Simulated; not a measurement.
Consider armchair GaN nanoribbon (N = 5, H edges).

The structure is that after relaxation.

The cell holds 14 atoms: 5 Ga, 5 N and 4 H. Its edges and angles: a = 16.059 Å, b = 7.000 Å, c = 5.352 Å, α = 90.0°, β = 90.0°, γ = 90.0°. Vacuum lies along a and b. The structure's axis is c.

```xyz
14
Lattice="16.0590 0.0000 0.0000 0.0000 7.0000 0.0000 0.0000 0.0000 5.3517" Properties=species:S:1:pos:R:3
Ga    4.7209    3.5000    5.3124
Ga    8.0293    3.5000    0.0042
Ga   11.3377    3.5000    5.3124
N     4.8099    3.5000    1.7767
N     8.0293    3.5000    1.8338
N    11.2488    3.5000    1.7767
H     3.9605    3.5000    2.3367
H    12.0981    3.5000    2.3367
Ga    6.4028    3.5000    2.6850
Ga    9.6558    3.5000    2.6850
N     6.3849    3.5000    4.5172
N     9.6737    3.5000    4.5172
H     3.3935    3.5000    4.5059
H    12.6652    3.5000    4.5059
```

Computed with an electronic-structure code: DFT PBE, plane waves, PAW; relaxation at a fixed period. Run with stretch 0.96, cutoff 420 eV, 1×1×12 k-mesh, Fermi-Dirac occupations, smearing width 0.05 eV, PAW set soft 2. Values taken over the cell's volume include its vacuum.

Q: Predict the electronic bands.

The 94 valence electrons fill 47 bands exactly, which allows a gap. On this path the gap is direct, 3.01 eV, with the valence top at Γ and the conduction bottom at Γ.

Electronic bands along the path, in eV, zero at the Fermi level:

```csv
point,band 44,band 45,band 46,band 47,band 48,band 49,band 50,band 51
Γ,-2.03,-2.01,-1.63,-1.51,1.50,2.85,2.96,3.04
halfway,-2.48,-2.07,-1.97,-1.75,1.88,2.85,2.89,3.00
Z,-2.89,-2.37,-2.26,-1.93,2.70,2.72,2.85,3.03
```

The run (relaxation of atoms and bands, PBE, Ga5H4N5, 14 atoms, k-mesh 1×1×12, cutoff 420 eV) took 71 s on 4 threads of Arm Neoverse V1, shared host.

[Logs are printed without paths, hosts, clocks, repeated set-up lines and the standing remarks that a program may print on its own settings, such as how far it seeks lower states.]

[Hosts, paths, dates, database ids (printed as entryN), source tags and the programs' standing remarks are cut or masked in the printed files.]
